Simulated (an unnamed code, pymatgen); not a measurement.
**Indexing a powder pattern**

Radiation: neutrons of λ = 1.5402 Å. One phase. It contains Ge, Ni, Mn and Sc.

Calculated pattern (pymatgen): kinematic powder neutron diffraction, constant wavelength, bound coherent scattering lengths of natural elements, Lorentz factor 1/(sin² θ cos θ), nuclear scattering alone, no thermal factor. Listed are the 25 strongest lines between 10° and 70°.

| 2θ (°) | I |
| --- | --- |
| 21.098 | 10.5 |
| 21.200 | 1.4 |
| 22.155 | 46.4 |
| 30.781 | 99.8 |
| 30.852 | 71.1 |
| 36.914 | 1.8 |
| 37.097 | 0.7 |
| 42.957 | 95.7 |
| 43.172 | 45.4 |
| 43.473 | 13.7 |
| 43.632 | 15.5 |
| 45.197 | 24.3 |
| 48.850 | 11.7 |
| 49.045 | 6.7 |
| 50.384 | 4.2 |
| 57.857 | 1.7 |
| 58.202 | 2.1 |
| 59.721 | 1.6 |
| 59.849 | 0.6 |
| 62.729 | 29.3 |
| 62.935 | 38.9 |
| 63.058 | 31.4 |
| 64.117 | 100.0 |
| 64.280 | 47.7 |
| 66.987 | 0.6 |

**Task.** Index the lines, give the cell and say what the absences tell of the space group.

A cell with orthorhombic axes accounts for every line: 1/d² = h²/a² + k²/b² + l²/c². Least squares over the listed lines gives 1/a² = 0.042253, 1/b² = 0.014264 and 1/c² = 0.062248 Å⁻².

```
2θ (°)  1/d² obs  hkl  1/d² calc
21.098   0.05652  110    0.05652
21.200   0.05706  020    0.05706
22.155   0.06225  001    0.06225
30.781   0.11877  111    0.11876
30.852   0.11930  021    0.11930
36.914   0.16901  200    0.16901
37.097   0.17063  130    0.17063
42.957   0.22606  220    0.22607
43.172   0.22822  040    0.22822
43.473   0.23126  201    0.23126
43.632   0.23287  131    0.23288
45.197   0.24899  002    0.24899
48.850   0.28831  221    0.28831
49.045   0.29047  041    0.29047
```

(The table shows the first 14 lines; the rest index alike.) Cell: a = 4.8649 Å, b = 8.3730 Å, c = 4.0081 Å; volume 163.3 Å³. The axes may be named in another order, which changes the symbols below.

All indices obey h+k=2n, so the lattice is C-centred (C). The space group sets no further condition on zones or rows. Absences alone leave C222, Cmm2, C2mm, Cm2m and Cmmm; intensities must choose among them.

The lines alone don't give the cell's content. In the model, 2 formula units of ScMn2Ni2Ge fill the cell, 13.6 Å³ a site, density 7.01 g/cm³.

The structure behind the pattern is ScMn2Ni2Ge in Cmmm (no. 65):

| site | atom | x | y | z |
| --- | --- | --- | --- | --- |
| 2c | Ge | 1/2 | 0 | 1/2 |
| 4f | Ni | 1/4 | 1/4 | 1/2 |
| 4i | Mn | 1/2 | 0.8294 | 0 |
| 2a | Sc | 0 | 0 | 0 |

The structure is made up (other elements in a known structure type) and was relaxed with DFT (PBEsol) in that symmetry; it need not be stable.

What the underlying runs cost (ScMn2Ni2Ge), all on 4 threads of Arm Neoverse V1, shared host:

| program | run | level | atoms | k-mesh | cutoff | wall time |
| --- | --- | --- | --- | --- | --- | --- |
| pymatgen | neutron powder pattern | – | – | – | – | 1.4 s |
| unnamed code | cell relaxation | PBEsol, spin-polarised | 6 | 6×6×7 | 420 eV | 1.8 min |

[Logs are printed without paths, hosts, clocks, repeated set-up lines and the standing remarks that a program may print on its own settings, such as how far it seeks lower states.]

[A formula made up here can match a known compound.]
